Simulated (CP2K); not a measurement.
# Inner-shell spectrum of thiazole

Where do the core excitations of thiazole lie (S L₂,₃ and N K edges), and which settings decide that?

Main program and level: CP2K 2026.2; linear-response TDDFT with core-valence separation, all-electron GAPW.

### Step 1. The structure

Bond lengths: C1–C2 1.379 Å, C2–S3 1.715 Å, S3–C4 1.716 Å, C1–N5 1.381 Å, C4–N5 1.315 Å, C1–H6 1.083 Å, C2–H7 1.080 Å, C4–H8 1.082 Å. Angles: C1–C2–S3 109.7°, C1–C2–H7 128.6°, S3–C2–H7 121.7°, C2–C1–N5 115.7°, C2–C1–H6 125.1°, N5–C1–H6 119.2°, C2–S3–C4 89.2°, S3–C4–N5 116.2°, S3–C4–H8 121.5°, N5–C4–H8 122.3°, C1–N5–C4 109.2°.

### Step 2. Geometry

The start structure is a rough guess, built from the bonding pattern.

run.inp reads:

```
&GLOBAL
  PROJECT mol
  RUN_TYPE GEO_OPT
  PRINT_LEVEL LOW
  PREFERRED_DIAG_LIBRARY SCALAPACK
&END GLOBAL
&MOTION
  &GEO_OPT
    OPTIMIZER BFGS
    MAX_ITER 60
    MAX_FORCE 6.0E-4
    MAX_DR 6.0E-3
    RMS_DR 3.0E-3
  &END GEO_OPT
&END MOTION
&FORCE_EVAL
  &DFT
    BASIS_SET_FILE_NAME BASIS_MOLOPT_UZH
    POTENTIAL_FILE_NAME POTENTIAL_UZH
    CHARGE 0
    &MGRID
      CUTOFF 320
      REL_CUTOFF 40
    &END MGRID
    &SCF
      EPS_SCF 1.0E-6
      MAX_SCF 60
    &END SCF
    &XC
      &XC_FUNCTIONAL PBE
      &END XC_FUNCTIONAL
    &END XC
  &END DFT
  &SUBSYS
    &CELL
      ABC 12 12 12
      PERIODIC XYZ
    &END CELL
    &TOPOLOGY
      &CENTER_COORDINATES
      &END CENTER_COORDINATES
    &END TOPOLOGY
    &COORD
      C    -0.636700   -0.747700    0.180600
      C    -0.996700    0.561900   -0.056400
      S     0.408700    1.510100   -0.317500
      C     1.370000    0.106000   -0.094400
      N     0.719600   -1.008700    0.158800
      H    -1.328000   -1.558500    0.376400
      H    -1.986500    0.993600   -0.087800
      H     2.449500    0.143300   -0.159700
    &END COORD
    &KIND C
      BASIS_SET TZV2P-MOLOPT-PBE-GTH-q4
      POTENTIAL GTH-PBE-q4
    &END KIND
    &KIND S
      BASIS_SET TZV2P-MOLOPT-PBE-GTH-q6
      POTENTIAL GTH-PBE-q6
    &END KIND
    &KIND N
      BASIS_SET TZV2P-MOLOPT-PBE-GTH-q5
      POTENTIAL GTH-PBE-q5
    &END KIND
    &KIND H
      BASIS_SET TZV2P-MOLOPT-PBE-GTH-q1
      POTENTIAL GTH-PBE-q1
    &END KIND
  &END SUBSYS
&END FORCE_EVAL
```

The run is started by

```bash
OMP_NUM_THREADS=2 cp2k.psmp -i run.inp -o run.out
```

Numbers of over 12 decimals in the logs are rounded to 6 here.

Output:

```text
 [... set-up and first SCF ...]
    16 DIIS/Diag.  0.69E-06    1.1     0.00000068       -38.9789305430 -9.17E-12
  *** SCF run converged in    16 steps ***
  Electronic density on regular grids:        -25.9999999999        0.0000000001
  Core density on regular grids:               25.9999999979       -0.0000000021
  Total charge density on r-space grids:       -0.0000000020
  Total charge density g-space grids:          -0.0000000020
  Overlap energy of the core charge distribution:               1.72594e-06
[...]
Total charge density on r-space grids:       -0.0000000020
  Total charge density g-space grids:          -0.0000000020
  Overlap energy of the core charge distribution:               1.60483e-06
  Self energy of the core charge distribution:                -93.234506
  Core Hamiltonian energy:                                     26.562010
  Hartree energy:                                              38.709919
  Exchange-correlation energy:                                -11.016756
  Total energy:                                               -38.979332
 ENERGY| Total FORCE_EVAL ( QS ) energy [hartree]            -38.979332
```

Wall time 3.9 min (2 threads of Arm Neoverse V1, shared host); peak memory 1 GiB; 6.6 min of CPU time.

The optimisation converged. Bond lengths (Å): C1–C2 1.375, C1–N5 1.375, C2–S3 1.715, S3–C4 1.733, C4–N5 1.313, C–H 1.085 to 1.088.

### Step 3. S L₂,₃ edge, PBEh(45%), aug-cc-pVDZ

One atom of each bonding pattern is excited: S3 (bonded to 2 C).

run.inp reads:

```
&GLOBAL
  PROJECT mol
  RUN_TYPE ENERGY
  PRINT_LEVEL LOW
  PREFERRED_DIAG_LIBRARY SCALAPACK
&END GLOBAL
&FORCE_EVAL
  &DFT
    BASIS_SET_FILE_NAME EMSL_BASIS_SETS
    POTENTIAL_FILE_NAME POTENTIAL
    AUTO_BASIS RI_XAS MEDIUM
    CHARGE 0
    &MGRID
      CUTOFF 300
      REL_CUTOFF 50
      NGRIDS 5
    &END MGRID
    &QS
      METHOD GAPW
    &END QS
    &POISSON
      PERIODIC NONE
      PSOLVER WAVELET
    &END POISSON
    &SCF
      SCF_GUESS ATOMIC
      EPS_SCF 1.0E-07
      MAX_SCF 60
    &END SCF
    &RELATIVISTIC
      METHOD ZORA
      ZORA_TYPE MP
      TRANSFORMATION ATOM
    &END RELATIVISTIC
    &XC
      &XC_FUNCTIONAL
        &HYB_GGA_XC_PBEH
          _BETA 0.45
        &END HYB_GGA_XC_PBEH
      &END XC_FUNCTIONAL
      &HF
        FRACTION 0.45
        &MEMORY
          MAX_MEMORY 3000
        &END MEMORY
      &END HF
    &END XC
    &XAS_TDP
      &DONOR_STATES
        DEFINE_EXCITED BY_INDEX
        ATOM_LIST 3
        STATE_TYPES 2p
        N_SEARCH 9
        LOCALIZE
      &END DONOR_STATES
      TAMM_DANCOFF T
      N_EXCITED 16
      EXCITATIONS RCS_SINGLET
      EXCITATIONS RCS_TRIPLET
      SOC
      GRID S 150 200
      &KERNEL
        RI_REGION 3
        &XC_FUNCTIONAL
          &HYB_GGA_XC_PBEH
            _BETA 0.45
          &END HYB_GGA_XC_PBEH
        &END XC_FUNCTIONAL
        &EXACT_EXCHANGE
          FRACTION 0.45
        &END EXACT_EXCHANGE
      &END KERNEL
    &END XAS_TDP
    &LOCALIZE
    &END LOCALIZE
  &END DFT
  &SUBSYS
    &CELL
      ABC 13 13 13
      PERIODIC NONE
    &END CELL
    &TOPOLOGY
      &CENTER_COORDINATES
      &END CENTER_COORDINATES
    &END TOPOLOGY
    &COORD
      C    -0.638570   -0.744780    0.178838
      C    -0.998119    0.561822   -0.054303
      S     0.407309    1.510084   -0.314854
      C     1.380655    0.093971   -0.093610
      N     0.710609   -1.007384    0.157137
      H    -1.335712   -1.557421    0.374094
      H    -1.991463    0.997499   -0.085188
      H     2.465290    0.146209   -0.162115
    &END COORD
    &KIND C
      BASIS_SET aug-cc-pVDZ
      POTENTIAL ALL
    &END KIND
    &KIND S
      BASIS_SET aug-cc-pVDZ
      POTENTIAL ALL
    &END KIND
    &KIND N
      BASIS_SET aug-cc-pVDZ
      POTENTIAL ALL
    &END KIND
    &KIND H
      BASIS_SET aug-cc-pVDZ
      POTENTIAL ALL
    &END KIND
  &END SUBSYS
&END FORCE_EVAL
```

Output:

```text
[banner, memory and clock lines left out]
 [... set-up lines ...]
 [... banner ...]
 TOTAL NUMBERS AND MAXIMUM NUMBERS
  Total number of            - Atomic kinds:                                   4
                             - Atoms:                                          8
                             - Shell sets:                                    55
                             - Shells:                                        62
                             - Primitive Cartesian functions:                113
                             - Cartesian basis functions:                    156
                             - Spherical basis functions:                    146
  Maximum angular momentum of the orbital basis functions:                     2
 SCF PARAMETERS         Density guess:                                    ATOMIC
                        max_scf:                                              60
                        max_scf_history:                                       0
                        max_diis:                                              4
                        eps_scf:                                        1.00E-07
                        eps_scf_history:                                0.00E+00
                        eps_diis:                                       1.00E-01
                        eps_eigval:                                     1.00E-05
                        level_shift [a.u.]:                             0.000000
                        Mixing method:                           DIRECT_P_MIXING
                        No outer SCF
 Extrapolation method: initial_guess
 Number of electrons:                                                         44
 Number of occupied orbitals:                                                 22
 Number of molecular orbitals:                                                22
 Number of orbital functions:                                                146
 Number of independent orbital functions:                                    146
 SCF WAVEFUNCTION OPTIMIZATION
  Step     Update method      Time    Convergence         Total energy    Change
     1 P_Mix/Diag. 0.40E+00   11.5     1.20967297      -571.8964520247 -5.72E+02
     2 P_Mix/Diag. 0.40E+00    2.5     0.76263643      -571.1333324738  7.63E-01
     3 P_Mix/Diag. 0.40E+00    2.5     0.48562628      -570.7825098111  3.51E-01
     4 P_Mix/Diag. 0.40E+00    2.5     0.30316678      -570.6112355008  1.71E-01
     5 P_Mix/Diag. 0.40E+00    2.5     0.18681393      -570.5229876215  8.82E-02
     6 P_Mix/Diag. 0.40E+00    2.5     0.11382258      -570.4754320617  4.76E-02
     7 P_Mix/Diag. 0.40E+00    2.5     0.06864178      -570.4489121824  2.65E-02
     8 DIIS/Diag.  0.17E-02    2.5     0.03928654      -570.4337570178  1.52E-02
     9 DIIS/Diag.  0.25E-03    2.5     0.00066973      -570.4121936205  2.16E-02
    10 DIIS/Diag.  0.45E-03    2.5     0.00097424      -570.4121923178  1.30E-06
    11 DIIS/Diag.  0.90E-04    2.5     0.00020369      -570.4121941152 -1.80E-06
    12 DIIS/Diag.  0.25E-04    2.5     0.00004405      -570.4121941497 -3.45E-08
    13 DIIS/Diag.  0.92E-05    2.5     0.00000438      -570.4121941507 -9.32E-10
    14 DIIS/Diag.  0.40E-05    2.5     0.00000360      -570.4121941507 -9.24E-11
    15 DIIS/Diag.  0.10E-05    2.5     0.00000058      -570.4121941508 -2.32E-11
    16 DIIS/Diag.  0.34E-06    2.5     0.00000040      -570.4121941508 -1.59E-12
    17 DIIS/Diag.  0.60E-07    2.5     0.00000006      -570.4121941508 -3.41E-13
  *** SCF run converged in    17 steps ***
  Electronic density on regular grids:        -29.6156125020       14.3843874980
  Core density on regular grids:               44.0000000000       -0.0000000000
  Hard and soft densities (Lebedev):         -166.6072469041     -152.2228598535
  Total Rho_soft + Rho1_hard - Rho1_soft      -43.9999995526
  Total charge density (r-space):               0.0000004474
  Total Rho_soft + Rho0_soft (g-space):         0.0000005764
  Overlap energy of the core charge distribution:               5.78585e-06
  Self energy of the core charge distribution:               -311.312731
  Core Hamiltonian energy:                                   -258.098893
  Hartree energy:                                              99.590397
  Exchange-correlation energy:                                 -8.373579
  Hartree-Fock Exchange energy:                               -21.689102
  GAPW| Exc from hard and soft atomic rho1:                   -19.595006
  GAPW| local Eh = 1 center integrals:                        -50.933286
  Total energy:                                              -570.412194
  !===========================================================================!
  !                              XAS TDP                                      !
  !    Starting TDDFPT driven X-rays absorption spectroscopy calculations     !
  !===========================================================================!
  # Create and initialize the XAS_TDP environment
 LOCALIZE| The spread relative to a set of orbitals is computed
 LOCALIZE| Orbitals to be localized: Those with index between          1 and        9
 LOCALIZE| Spread defined by the Berry phase operator
 LOCALIZE| Optimal unitary transformation generated by Jacobi algorithm
  XAS_TDP| Reference calculation: Restricted Closed-Shell Kohn-Sham
  XAS_TDP| Tamm-Dancoff Approximation (TDA): On
  XAS_TDP| Transition Dipole Representation: VELOCITY
  XAS_TDP| EPS_PGF_XAS: 1.0E-05 (= EPS_PGF_ORB)
  XAS_TDP| EPS_FILTER: 1.0E-10
  XAS_TDP| Radial Grid(s) Info: Kind,  na,  nr
                                   S, 150, 200
  XAS_TDP| RI Region's Radius:  3.00 Ang
  XAS_TDP| XC Kernel Functional(s) used for the kernel:
 [... set-up lines ...]
  XAS_TDP| Exact Exchange Kernel: Yes
  EXACT_EXCHANGE| Scale: 0.450
  EXACT_EXCHANGE| Potential : Coulomb
  EXACT_EXCHANGE| EPS_SCREENING: 1.0E-08
  XAS_TDP| Overlap matrix occupation:  1.00
  # Localizing core orbitals for better identification
    Spread Functional     sum_in -w_i ln(|z_in|^2)    sum_in w_i(1-|z_in|^2)
                          sum_in w_i(1-|z_in|^2)/n
    Initial Spread (Berry) :                 2.0220946484        2.0116420800
                                             0.2235157867
    Localization by iterative Jacobi rotation
    Localization  for spin   1 converged in   7283 iterations
    Spread Functional     sum_in -w_i ln(|z_in|^2)    sum_in w_i(1-|z_in|^2)
                          sum_in w_i(1-|z_in|^2)/n
    Total Spread (Berry) :                   1.1738804461        1.1717762924
                                             0.1301973658
  # Diagonalize localized MOs wrt the KS matrix in the subspace of each excited
    atom for better donor state identification.
  # Assign the relevant subset of the    9  lowest energy MOs to excited atoms
                    Associated    Associated        Distance to   MO spread (Ang^2)
  Spin  MO index    atom index     atom kind    MO center (Ang)   -w_i ln(|z_ij|^2)
     1         1             3             S          3.562E-06           3.561E-03
     1         6             3             S          1.896E-03           7.638E-02
     1         7             3             S          1.439E-04           6.825E-02
     1         8             3             S          1.767E-03           6.820E-02
     1         9             3             S          3.810E-05           6.809E-02
  # Integrating the xc kernel on the atomic grids ...
      Excited atom, natoms in RI_REGION:
                 3                    7
  # Computing the RI 3-center Coulomb integrals ...
  # Computing the RI 3-center Exchange integrals for batch    1(/   1) of 1 atoms of kind: S
  # Start of calculations for donor state of type 2p for atom   3 of kind S
    The following localized MO(s) have been associated with the donor state(s)
    based on the overlap with the components of a minimal STO basis:
                                             Spin   MO index     overlap(sum)
                                                1          7          1.32703
                                                1          8          1.21576
                                                1          9          1.17856
    The next best overlap for spin 1 is 0.01202 for MO with index    6
    Mulliken population analysis retricted to the associated MO(s) yields:
                                                  Spin  MO index     charge
                                                     1         7      1.001
                                                     1         8      1.002
                                                     1         9      1.000
    Calculations done:
    First singlet XAS excitation energy (eV):                164.661671
    First triplet XAS excitation energy (eV):                164.389351
    First SOC XAS excitation energy (eV):                    164.076732
  !===========================================================================!
  !     End of TDDFPT driven X-rays absorption spectroscopy calculations      !
  !===========================================================================!
 ENERGY| Total FORCE_EVAL ( QS ) energy [hartree]           -570.412194
```

It took 61 s on 2 threads; peak memory 1.5 GiB.

146 basis functions. The leading line of an atom is its first one with 35 % of the strongest within 2.5 eV of its lowest line over the strength cut. The first lines with a strength over 0.0003, states within 0.01 eV together:

| atom | energy (eV) | states | strength, one atom |
| --- | --- | --- | --- |
| S3 (bonded to 2 C) | 164.26 | 1 | 0.0003 |
|  | 164.52 | 1 | 0.0022 |
|  | 164.83 | 1 | 0.0019 |
|  | 165.36 | 2 | 0.0003 |
|  | 165.59 | 2 | 0.0016 |
|  | 165.95 | 1 | 0.0042 |
|  | 166.63 | 1 | 0.0010 |

Broadened with Gaussians of full width 0.5 eV, alike atoms added (oscillator strength per eV; rows of zeros left out):

| E (eV) | sum |
| --- | --- |
| 164.00 | 0.001 |
| 164.25 | 0.003 |
| 164.50 | 0.006 |
| 164.75 | 0.006 |
| 165.00 | 0.003 |
| 165.25 | 0.002 |
| 165.50 | 0.004 |
| 165.75 | 0.008 |
| 166.00 | 0.008 |
| 166.25 | 0.005 |
| 166.50 | 0.011 |
| 166.75 | 0.023 |
| 167.00 | 0.017 |
| 167.25 | 0.008 |
| 167.50 | 0.006 |
| 167.75 | 0.014 |
| 168.00 | 0.017 |
| 168.25 | 0.012 |
| 168.50 | 0.006 |
| 168.75 | 0.004 |
| 169.00 | 0.005 |
| 169.25 | 0.004 |
| 169.50 | 0.004 |
| 169.75 | 0.003 |
| 170.00 | 0.005 |
| 170.25 | 0.005 |
| 170.50 | 0.002 |
| 170.75 | 0.002 |
| 171.00 | 0.002 |
| 171.25 | 0.002 |

### Step 4. GW2X correction, S L₂,₃ edge

Changed: GW2X switched on. The orbitals of the earlier run with this functional and basis are copied in, so most of the SCF is skipped.

Changes to run.inp since step 3:

```diff
@@ -25,3 +25,3 @@
     &SCF
-      SCF_GUESS ATOMIC
+      SCF_GUESS RESTART
       EPS_SCF 1.0E-07
@@ -72,2 +72,4 @@
       &END KERNEL
+      &GW2X
+      &END GW2X
     &END XAS_TDP
```

Output:

```text
 [... SCF ...]
 Total energy:                                              -570.412194
 [...]
  # Start of calculations for donor state of type 2p for atom   3 of kind S
    The following localized MO(s) have been associated with the donor state(s)
    based on the overlap with the components of a minimal STO basis:
                                             Spin   MO index     overlap(sum)
                                                1          7          1.32703
                                                1          8          1.21576
                                                1          9          1.17856
    The next best overlap for spin 1 is 0.01202 for MO with index    6
    Mulliken population analysis retricted to the associated MO(s) yields:
                                                  Spin  MO index     charge
                                                     1         7      1.001
                                                     1         8      1.002
                                                     1         9      1.000
    - GW2X correction for donor MO with spin  1 and MO index    7:
                             iteration                convergence (eV)
                                     1                        9.096526
                                     2                        1.081738
                                     3                        0.006878
      Final GW2X shift for this donor MO (eV):   3.043526
    - GW2X correction for donor MO with spin  1 and MO index    8:
                             iteration                convergence (eV)
                                     1                        9.115712
[...]
Final GW2X shift for this donor MO (eV):   3.085007
    - GW2X correction for donor MO with spin  1 and MO index    9:
                             iteration                convergence (eV)
[...]
2                        1.104697
                                     3                        0.007216
      Final GW2X shift for this donor MO (eV):   3.069997
    Calculations done:
    First singlet XAS excitation energy (eV):                167.746658
    First triplet XAS excitation energy (eV):                167.457337
    First SOC XAS excitation energy (eV):                    167.146836
    Ionization potentials for XPS (GW2X + SOC):              172.787707
                                                             171.713441
                                                             171.617805
  !===========================================================================!
  !     End of TDDFPT driven X-rays absorption spectroscopy calculations      !
  !===========================================================================!
 ENERGY| Total FORCE_EVAL ( QS ) energy [hartree]           -568.952511
```

Wall time 22 s (2 threads); peak memory 1.5 GiB.

The closing ENERGY line (-568.953 Ha) differs from the SCF total energy (-570.412 Ha); it is printed after the GW2X step and isn't used here.

The lowest line over the strength cut lies at 167.33 eV, against 164.26 eV (PBEh(45%), aug-cc-pVDZ).

Core ionisation energies at this level: S3 171.62/171.71/172.79 eV; the 2p½ level lies 1.12 eV above the 2p3/2 pair.

(Part 1 of 2 ends here.)

[Banner, clock and machine lines of the logs are left out without a mark of their own.]

[Logs are printed without paths, hosts, clocks, repeated set-up lines and the standing remarks that a program may print on its own settings, such as how far it seeks lower states.]

[Hosts, paths, dates, database ids (printed as entryN), source tags and the programs' standing remarks are cut or masked in the printed files.]
